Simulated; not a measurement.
# Li(110) / 5.0 Å vacuum / Li(110): how fine must the k-mesh be?

Aim: the cost and the error of coarse meshes across the current in Li(110) / 5.0 Å vacuum / Li(110).

Program: an electronic-structure code. Level of theory: plane-wave DFT, PBE, PAW files; density and current solved under bias between two reservoirs (Landauer), atoms on ideal sites. Results are calculated unless marked as measured.

## Step 1: The starting structure

The cell holds 20 atoms: 20 Li. Its edges and angles: a = 3.040 Å, b = 3.040 Å, c = 63.675 Å, α = 90.0°, β = 90.0°, γ = 109.5°. It derives from Li. Regions: left lead, 10 atoms (10 Li); right lead, 10 atoms (10 Li). Vacuum lies along c.

## Step 2: Transmission mesh of span 12 Å

This rung takes 4×4 points for the density and 6×6 for the transmission; the ladder names a rung by the width, 12 Å, that the transmission's count times the spacing of lattice rows has to reach. The coarsest rung comes first, to see how wrong a quick look can be.

a

File input.yaml:

```yaml
crystal:
  lattice:
    - [1.755, -2.481944802, 0.0]
    - [1.755, 2.481944802, 0.0]
    - [0.0, 0.0, 63.6750064354]
  atoms:
    - { symbol: Li, position: [0.0, 0.0, 0.1099332437] }
    - { symbol: Li, position: [0.5, 0.5, 0.1489115641] }
    - { symbol: Li, position: [0.0, 0.0, 0.1878898845] }
    - { symbol: Li, position: [0.5, 0.5, 0.2268682049] }
    - { symbol: Li, position: [0.0, 0.0, 0.2658465253] }
    - { symbol: Li, position: [0.5, 0.5, 0.3048248457] }
    - { symbol: Li, position: [0.0, 0.0, 0.3438031661] }
    - { symbol: Li, position: [0.5, 0.5, 0.3827814865] }
    - { symbol: Li, position: [0.0, 0.0, 0.4217598069] }
    - { symbol: Li, position: [0.5, 0.5, 0.4607381273] }
    - { symbol: Li, position: [0.5, 0.5, 0.5392618727] }
    - { symbol: Li, position: [0.0, 0.0, 0.5782401931] }
    - { symbol: Li, position: [0.5, 0.5, 0.6172185135] }
    - { symbol: Li, position: [0.0, 0.0, 0.6561968339] }
    - { symbol: Li, position: [0.5, 0.5, 0.6951751543] }
    - { symbol: Li, position: [0.0, 0.0, 0.7341534747] }
    - { symbol: Li, position: [0.5, 0.5, 0.7731317951] }
    - { symbol: Li, position: [0.0, 0.0, 0.8121101155] }
    - { symbol: Li, position: [0.5, 0.5, 0.8510884359] }
    - { symbol: Li, position: [0.0, 0.0, 0.8900667563] }
kpoints:
  mp_grid: { grid: [4, 4, 1] }
hamiltonian:
  xc: pbe
scf:
  occupations: { method: fermi_dirac, width: 0.1 }
  max_iter: 80
output:
  current_voltage:
    leads: [[4, 6], [14, 16]]
    bias: [0.5]
    kmesh: [6, 6]
    de: 0.036
    electrode_ends: [9, 10]
  write_potential: true
  write_density: true
  volumetric_format: npy
```

Command:

```
dft run input.yaml --threads 8 --pin off --max-ram 14336MiB --backend cpu --events-out ev --progress --plain --runs-dir out
```

Numbers of over 12 decimals in the logs are rounded to 6 here.

What it wrote:

```text
Engine: dft, aarch64-unknown-linux-gnu
Pseudopotentials: kind: paw
Pseudopotential: Li, paw, valence charge 3, recommended cutoff 420 eV (normal), Li.paw
Functional definition: PBE
  parameter kappa = 0.804
  parameter beta = 0.066725
  exchange = pbe_x(kappa = kappa, mu = beta*pi^2/3)
  correlation = pbe_c(beta = beta)
Crystal: 20 atoms, lattice volume = 554.713 Å³
Basis set: ecut = 420 eV, 10753 PW (Γ)
Bands: 50, of which v1, the nominal top of the filled ones, is band 30 counted from 1 (29 counted from 0)
Symmetry: 8 space group operations
Space group: Cmmm (ITA 65), of the structure as read, at distance tolerance 8.2e-5 Å
k-points: 7 of 16
Non-local potential: Li, projectors of the file, l = 0: 3, l = 1: 2, l = 2: 1
PAW form: soft (Blöchl's): semilocal exchange-correlation on the pseudo side does not see the compensation charge
PAW one-centre angular grid: Li, 110 points (default); XC on 64 Gauss nodes
Initial density: superposition of atomic densities (neutral atoms: chi_scale 0, normalization atom), corrected by the library's trained network
Initial wavefunctions: pseudopotential atomic-orbital guess
Functional: x = pbe(κ = 0.804, μ = 0.219515), c = pbe(β = 0.066725)
SCF iter   1: F=—  HF=-4092.070085 eV  |F-HF|=—  |Δ(HF+E_count)|=         —  Δρ=1.86e-3  dr2=1.45e0  ethr=1.77e-3  ⟨swp⟩=14.9  Hψ=2430  notcnv=0  defer=5
preconditioner: auto → LDOS  [metal: Δε(μ)=0.011 eV  Ē_g=3.624 eV  σ=0.100 eV  W_gap=0.03  n_scr=38 (ndim 8)  ℏωp=7.1 eV  f_vac=0.155  D(μ)=17.11/eV (n_scr^D=114)  β→1.0]
SCF iter   2: F=—  HF=-4092.049790 eV  |F-HF|=—  |Δ(HF+E_count)|=   2.03e-2  Δρ=7.74e-4  dr2=4.65e-2  ethr=1.77e-3  ⟨swp⟩=1.4  Hψ=417  notcnv=0  defer=6
SCF iter   3: F=—  HF=-4092.050467 eV  |F-HF|=—  |Δ(HF+E_count)|=   6.77e-4  Δρ=3.08e-4  dr2=3.45e-3  ethr=7.75e-5  ⟨swp⟩=1.4  Hψ=350  notcnv=0  defer=9
SCF iter   4: F=—  HF=-4092.050478 eV  |F-HF|=—  |Δ(HF+E_count)|=   1.05e-5  Δρ=1.12e-4  dr2=6.88e-4  ethr=5.75e-6  ⟨swp⟩=1.7  Hψ=356  notcnv=0  defer=9
SCF iter   5: F=—  HF=-4092.050482 eV  |F-HF|=—  |Δ(HF+E_count)|=   4.14e-6  Δρ=2.45e-5  dr2=2.88e-5  ethr=1.15e-6  ⟨swp⟩=1.4  Hψ=346  notcnv=0  defer=9
SCF iter   6: F=—  HF=-4092.050494 eV  |F-HF|=—  |Δ(HF+E_count)|=   1.25e-5  Δρ=6.19e-6  dr2=2.96e-6  ethr=4.79e-8  ⟨swp⟩=1.7  Hψ=382  notcnv=0  defer=8
SCF iter   7: F=—  HF=-4092.050494 eV  |F-HF|=—  |Δ(HF+E_count)|=   1.07e-7  Δρ=2.44e-6  dr2=1.31e-7  ethr=4.93e-9  ⟨swp⟩=1.6  Hψ=340  notcnv=0  defer=8
SCF iter   8: F=-4092.050494 eV  HF=-4092.050494 eV  |F-HF|=1.00e-8  |Δ(HF+E_count)|=   2.80e-8  Δρ=5.00e-7  dr2=9.96e-9  ethr=1.67e-10  ⟨swp⟩=17.0  Hψ=1112  notcnv=0
SCF 1 converged in 8 iterations: F = -4092.050494 eV  dr2 = 9.96e-9
  greatest PAW one-centre occupation: 1.000 electrons in one spin orbital (limit 2), on the Li atom at site 19 (counted from 0), in its partial waves of l = 0
bias +0 V, iteration  1: dr2 4.46e-3 eV, mean Fermi level 0.0042 eV
bias +0 V, iteration  2: dr2 2.51e-5 eV, mean Fermi level 0.0053 eV
bias +0 V, iteration  3: dr2 6.18e-6 eV, mean Fermi level 0.0059 eV
bias +0 V, iteration  4: dr2 2.26e-6 eV, mean Fermi level 0.0061 eV
bias +0 V, iteration  5: dr2 1.46e-7 eV, mean Fermi level 0.0063 eV
bias +0 V, iteration  6: dr2 4.74e-9 eV, mean Fermi level 0.0063 eV
bias +0.5 V, iteration  1: dr2 2.47e2 eV, mean Fermi level -0.0216 eV
bias +0.5 V, iteration  2: dr2 5.15e0 eV, mean Fermi level 0.0037 eV
bias +0.5 V, iteration  3: dr2 3.62e-1 eV, mean Fermi level 0.0076 eV
bias +0.5 V, iteration  4: dr2 1.02e-2 eV, mean Fermi level 0.0063 eV
bias +0.5 V, iteration  5: dr2 5.21e-3 eV, mean Fermi level 0.0059 eV
bias +0.5 V, iteration  6: dr2 3.17e-4 eV, mean Fermi level 0.0059 eV
bias +0.5 V, iteration  7: dr2 2.48e-5 eV, mean Fermi level 0.0058 eV
bias +0.5 V, iteration  8: dr2 5.03e-6 eV, mean Fermi level 0.0057 eV
bias +0.5 V, iteration  9: dr2 1.15e-6 eV, mean Fermi level 0.0057 eV
bias +0.5 V, iteration 10: dr2 5.66e-8 eV, mean Fermi level 0.0057 eV
transmission: 48 of 442 steps passed
transmission: 98 of 442 steps passed
[...]
transmission: 442 of 442 steps passed
WARN: The output density's exchange-correlation potential varies sharply where the density is thin. Do not read a vacuum level from v_tot or v_xc, or from such a field of the output density. On a cell that repeats whose density bears no net charge and no dipole along the vacuum's axis use v_es (v_loc + v_h of the components); under efield.dipole_correction with no amplitude use v_es + v_field, which holds any externa [...]
SCF converged after 8 iterations
Free energy (F): -4092.050494 eV
Harris-Foulkes:  -4092.050494 eV  (|F-HF|=1.00e-8)
Internal energy: -4091.492959 eV  (E = F + TS)
E sigma→0 (E₀):  -4091.771727 eV
Entropy (-TS):   -0.557535 eV (-27.877 meV/atom)
Fermi energy:    0.003109 eV
--- Per-component energies (eV) ---
  E_band       = -1894.396269
  E_kinetic    = 419.513138
  E_local      = -13564.578885  (includes V_loc(G=0)·N_el)
  E_nonlocal   = -665.571235
  E_hartree    = 6211.875765
  E_xc         = -198.019225
  E_vxc        = -254.792297  (∫ρ·V_xc dr)
  E_paw        = -420.007318  (= ΣΔE_a)
  E_vpaw       = -252.713936  (= ΣTr[D̂ρ^β])
  E_aug_tail   = 0.000252  (compensation charges beyond the density's cutoff)
  E_ewald      = 4125.294549
  E_smearing   = -0.557535  (= −TS)
  E_closure    = -0.000000  (closes the sum)
  Σ components = -4092.050494   (vs F -4092.050494, Δ=0.00e0)
--- Band table (eV; the first three rows and the last of 7) ---
  k-point 0: bands = [... 26 lower, -2.9179, -2.8930, -2.5532, -2.5161, -2.1172, -2.0592, -1.6093, -1.5130, ... 16 higher]
  k-point 1: bands = [... 26 lower, -2.0499, -2.0274, -1.6857, -1.6524, -1.2470, -1.1955, -0.7298, -0.6461, ... 16 higher]
  k-point 2: bands = [... 26 lower, 0.0385, 0.0435, 0.1022, 0.1124, 0.1130, 0.1248, 0.1835, 0.1960, ... 16 higher]
  k-point 6: bands = [... 26 lower, 0.9735, 0.9898, 1.4218, 1.4445, 1.9663, 1.9979, 2.6099, 2.6531, ... 16 higher]
--- Current–voltage curve ---
  leads      : [4, 6] from 7.00 to 29.34 and [14, 16] from 34.34 to 56.68 Å, reservoirs outside 21.21 and 42.46
  electrodes : end at 29.34 and 34.34 Å
  density    : 88 bands, filled at a thermal energy of 1.000e-1 eV; current at 300 K
  bias (V)   current (A)   every other point   every other energy   edges, levels   drop (V)   electrons moved   misfit (meV)   iterations
        +0      0.0000e0            0.0000e0             0.0000e0        0.0000e0     +0.000            0.00e0           19.6   6
      +0.5     9.1830e-6           5.6161e-6            9.1831e-6      8.5311e-12     +0.459           5.96e-3           22.2   10
  At 0 V the conductance is 1.9807e-5 S, 2.2736e14 S/m².
```

Wall time 36 s (8 threads of Arm Neoverse V1, shared host); peak memory 2.1 GiB; 4 min of CPU time.

The run finished; it serves as a test, and its numbers are not taken as the result.

## Step 3: Transmission mesh of span 25 Å

This rung takes 7×7 points for the density and 10×10 for the transmission; the ladder names a rung by the width, 25 Å, that the transmission's count times the spacing of lattice rows has to reach.

g

input.yaml, as its differences from that of step 2:

```diff
@@ -27,3 +27,3 @@
 kpoints:
-  mp_grid: { grid: [4, 4, 1] }
+  mp_grid: { grid: [7, 7, 1] }
 hamiltonian:
@@ -37,3 +37,3 @@
     bias: [0.5]
-    kmesh: [6, 6]
+    kmesh: [10, 10]
     de: 0.036
```

What it wrote:

```text
[...]
Crystal: 20 atoms, lattice volume = 554.713 Å³
Basis set: ecut = 420 eV, 10753 PW (Γ)
Bands: 50, of which v1, the nominal top of the filled ones, is band 30 counted from 1 (29 counted from 0)
Symmetry: 8 space group operations
[...]
k-points: 16 of 49
[...]
SCF iter   1: F=—  HF=-4092.922704 eV  |F-HF|=—  |Δ(HF+E_count)|=         —  Δρ=7.74e-4  dr2=3.98e-1  ethr=1.77e-3  ⟨swp⟩=13.2  Hψ=5284  notcnv=0  defer=10
[...]
SCF iter   6: F=-4092.920863 eV  HF=-4092.920863 eV  |F-HF|=2.83e-9  |Δ(HF+E_count)|=   1.05e-7  Δρ=1.40e-6  dr2=3.34e-8  ethr=1.67e-10  ⟨swp⟩=18.0  Hψ=3323  notcnv=0
SCF 1 converged in 6 iterations: F = -4092.920863 eV  dr2 = 3.34e-8
[...]
bias +0 V, iteration  1: dr2 1.29e-2 eV, mean Fermi level -0.0012 eV
bias +0 V, iteration  2: dr2 3.31e-5 eV, mean Fermi level 0.0011 eV
bias +0 V, iteration  3: dr2 2.47e-6 eV, mean Fermi level 0.0015 eV
bias +0 V, iteration  4: dr2 2.72e-7 eV, mean Fermi level 0.0017 eV
bias +0 V, iteration  5: dr2 3.49e-8 eV, mean Fermi level 0.0019 eV
bias +0.5 V, iteration  1: dr2 7.91e1 eV, mean Fermi level -0.0125 eV
bias +0.5 V, iteration  2: dr2 1.05e0 eV, mean Fermi level -0.0072 eV
bias +0.5 V, iteration  3: dr2 2.28e-3 eV, mean Fermi level -0.0011 eV
bias +0.5 V, iteration  4: dr2 3.25e-5 eV, mean Fermi level -0.0018 eV
bias +0.5 V, iteration  5: dr2 4.05e-6 eV, mean Fermi level -0.0015 eV
bias +0.5 V, iteration  6: dr2 9.71e-7 eV, mean Fermi level -0.0015 eV
bias +0.5 V, iteration  7: dr2 5.61e-8 eV, mean Fermi level -0.0015 eV
transmission: 116 of 1054 steps passed
transmission: 218 of 1054 steps passed
[...]
transmission: 1054 of 1054 steps passed
[...]
SCF converged after 6 iterations
Free energy (F): -4092.920863 eV
[...]
Internal energy: -4092.597994 eV  (E = F + TS)
E sigma→0 (E₀):  -4092.759428 eV
Entropy (-TS):   -0.322869 eV (-16.143 meV/atom)
Fermi energy:    0.002789 eV
[...]
--- Band table (eV; the first three rows and the last of 16) ---
  k-point 0: bands = [... 26 lower, -2.8874, -2.8637, -2.5327, -2.4943, -2.1065, -2.0459, -1.6108, -1.5154, ... 16 higher]
  k-point 1: bands = [... 26 lower, -2.6024, -2.5795, -2.2464, -2.2092, -1.8174, -1.7589, -1.3163, -1.2244, ... 16 higher]
  k-point 2: bands = [... 26 lower, -1.7583, -1.7377, -1.4062, -1.3731, -0.9797, -0.9285, -0.4772, -0.3981, ... 16 higher]
  k-point 15: bands = [... 26 lower, 0.4255, 0.4429, 0.8300, 0.8568, 1.3193, 1.3589, 1.8930, 1.9508, ... 16 higher]
--- Current–voltage curve ---
[...]
electrodes : end at 29.34 and 34.34 Å
  density    : 91 bands, filled at a thermal energy of 1.000e-1 eV; current at 300 K
[...]
At 0 V the conductance is 1.8553e-5 S, 2.1297e14 S/m².
```

Run time: 81 s. Hardware: 8 threads; peak memory 2.9 GiB.

The run finished; it serves as a test, and its numbers are not taken as the result.

## Step 4: Transmission mesh of span 50 Å

This rung takes 7×7 points for the density and 18×18 for the transmission; the ladder names a rung by the width, 50 Å, that the transmission's count times the spacing of lattice rows has to reach.

 

input.yaml, as its differences from that of step 3:

```diff
@@ -37,3 +37,3 @@
     bias: [0.5]
-    kmesh: [10, 10]
+    kmesh: [18, 18]
     de: 0.036
```

What it wrote:

```text
[...]
Crystal: 20 atoms, lattice volume = 554.713 Å³
Basis set: ecut = 420 eV, 10753 PW (Γ)
Bands: 50, of which v1, the nominal top of the filled ones, is band 30 counted from 1 (29 counted from 0)
Symmetry: 8 space group operations
[...]
k-points: 16 of 49
[...]
SCF iter   1: F=—  HF=-4092.922704 eV  |F-HF|=—  |Δ(HF+E_count)|=         —  Δρ=7.74e-4  dr2=3.98e-1  ethr=1.77e-3  ⟨swp⟩=13.2  Hψ=5284  notcnv=0  defer=10
[...]
SCF iter   6: F=-4092.920863 eV  HF=-4092.920863 eV  |F-HF|=2.83e-9  |Δ(HF+E_count)|=   1.05e-7  Δρ=1.40e-6  dr2=3.34e-8  ethr=1.67e-10  ⟨swp⟩=18.0  Hψ=3323  notcnv=0
SCF 1 converged in 6 iterations: F = -4092.920863 eV  dr2 = 3.34e-8
[...]
bias +0 V, iteration  1: dr2 1.29e-2 eV, mean Fermi level -0.0012 eV
bias +0 V, iteration  2: dr2 3.31e-5 eV, mean Fermi level 0.0011 eV
bias +0 V, iteration  3: dr2 2.47e-6 eV, mean Fermi level 0.0015 eV
bias +0 V, iteration  4: dr2 2.72e-7 eV, mean Fermi level 0.0017 eV
bias +0 V, iteration  5: dr2 3.49e-8 eV, mean Fermi level 0.0019 eV
bias +0.5 V, iteration  1: dr2 7.91e1 eV, mean Fermi level -0.0125 eV
bias +0.5 V, iteration  2: dr2 1.05e0 eV, mean Fermi level -0.0072 eV
bias +0.5 V, iteration  3: dr2 2.28e-3 eV, mean Fermi level -0.0011 eV
bias +0.5 V, iteration  4: dr2 3.25e-5 eV, mean Fermi level -0.0018 eV
bias +0.5 V, iteration  5: dr2 4.05e-6 eV, mean Fermi level -0.0015 eV
bias +0.5 V, iteration  6: dr2 9.71e-7 eV, mean Fermi level -0.0015 eV
bias +0.5 V, iteration  7: dr2 5.61e-8 eV, mean Fermi level -0.0015 eV
transmission: 320 of 3094 steps passed
transmission: 626 of 3094 steps passed
[...]
transmission: 3094 of 3094 steps passed
[...]
SCF converged after 6 iterations
Free energy (F): -4092.920863 eV
[...]
Internal energy: -4092.597994 eV  (E = F + TS)
E sigma→0 (E₀):  -4092.759428 eV
Entropy (-TS):   -0.322869 eV (-16.143 meV/atom)
Fermi energy:    0.002789 eV
[...]
--- Band table (eV; the first three rows and the last of 16) ---
  k-point 0: bands = [... 26 lower, -2.8874, -2.8637, -2.5327, -2.4943, -2.1065, -2.0459, -1.6108, -1.5154, ... 16 higher]
  k-point 1: bands = [... 26 lower, -2.6024, -2.5795, -2.2464, -2.2092, -1.8174, -1.7589, -1.3163, -1.2244, ... 16 higher]
  k-point 2: bands = [... 26 lower, -1.7583, -1.7377, -1.4062, -1.3731, -0.9797, -0.9285, -0.4772, -0.3981, ... 16 higher]
  k-point 15: bands = [... 26 lower, 0.4255, 0.4429, 0.8300, 0.8568, 1.3193, 1.3589, 1.8930, 1.9508, ... 16 higher]
--- Current–voltage curve ---
[...]
electrodes : end at 29.34 and 34.34 Å
  density    : 91 bands, filled at a thermal energy of 1.000e-1 eV; current at 300 K
[...]
At 0 V the conductance is 1.8570e-5 S, 2.1317e14 S/m².
```

It took 2.5 min on 8 threads; peak memory 2.9 GiB.

This step gave:

| Property | Result |
| --- | --- |
| free energy | -4092.9209 eV |
| energy at zero smearing | -4092.7594 eV |
| Fermi energy | 0.002789 eV |
| conductance at 0 V | 2.13e14 S/m² |
| conductance at 0 V per cell | 0.2397 G₀ |
| current at 0.5 V | 8.80e-6 A |
| voltage drop at 0.5 V | 0.4059 V |
| cell area | 8.712 Å² |
| I/V at the lowest positive bias, per cell | 0.2271 G₀ |

Cell area 8.712 Å². The current through one cell, I by bias:

```
bias (V)  current through one cell, I (μA)
   0.000                                 0
   0.500                              8.80
```

Curves for up to five of the biases; the window between the two Fermi levels is ±V/2. Table of transmission per spin, zone mean by energy, zero at the mean Fermi level; read off at these points:

```
energy (eV)    0 V  0.5 V
     -0.540      -  0.140
     -0.504      -  0.147
     -0.468      -  0.153
     -0.432      -  0.159
     -0.396      -  0.165
     -0.360      -  0.171
     -0.324      -  0.179
     -0.288  0.188  0.184
     -0.252  0.195  0.190
     -0.216  0.202  0.198
     -0.180  0.209  0.205
     -0.144  0.215  0.210
     -0.108  0.221  0.217
     -0.072  0.228  0.223
     -0.036  0.235  0.230
      0.000  0.240  0.235
      0.036  0.245  0.239
      0.072  0.250  0.242
      0.108  0.256  0.242
      0.144  0.260  0.241
      0.180  0.263  0.243
      0.216  0.267  0.244
      0.252  0.268  0.244
      0.288  0.268  0.237
      0.324      -  0.242
      0.360      -  0.242
      0.396      -  0.245
      0.432      -  0.244
      0.468      -  0.246
      0.504      -  0.246
      0.540      -  0.240
```

Table of open channels of the leads at 0 V, zone mean by energy, zero at the Fermi level:

```
energy (eV)  channels left  channels right
     -0.288          0.781           0.781
     -0.252          0.793           0.793
     -0.216          0.806           0.806
     -0.180          0.806           0.806
     -0.144          0.806           0.806
     -0.108          0.806           0.806
     -0.072          0.836           0.836
     -0.036          0.836           0.836
      0.000          0.849           0.849
      0.036          0.836           0.836
      0.072          0.861           0.861
      0.108          0.873           0.873
      0.144          0.873           0.873
      0.180          0.873           0.873
      0.216          0.898           0.898
      0.252          0.898           0.898
      0.288          0.898           0.898
```

The Hartree potential energy less that at 0 V, planar mean, 0.5 V by z:

z (Å), Hartree potential energy less that at 0 V, planar mean, 0.5 V (eV) and a bar from the least value:
```
      0.0     -0.002 ###############
      2.5      0.124 #######################
      5.0      0.235 #############################
      7.5      0.246 ##############################
     10.0      0.243 ##############################
     12.5      0.233 #############################
     15.0      0.217 ############################
     17.5      0.210 ############################
     20.0      0.209 ############################
     22.5      0.209 ############################
     25.0      0.214 ############################
     27.5      0.204 ############################
     30.0      0.206 ############################
     32.5     -0.052 ############
     35.0     -0.209 ###
     37.5     -0.201 ###
     40.0     -0.208 ###
     42.5     -0.198 ####
     45.0     -0.213 ###
     47.5     -0.227 ##
     50.0     -0.239 #
     52.5     -0.245 #
     55.0     -0.252 
     57.5     -0.260 
     60.0     -0.187 ####
     62.5     -0.061 ############
```

The biased cycles converged, and the potential of a lead differs from one period to the next by at most 28 meV, within some hundredths of an eV as wanted.

(Continued in part 2 of 2.)

[Logs are printed without paths, hosts, clocks, repeated set-up lines and the standing remarks that a program may print on its own settings, such as how far it seeks lower states.]

[Hosts, paths, dates, database ids (printed as entryN), source tags and the programs' standing remarks are cut or masked in the printed files.]
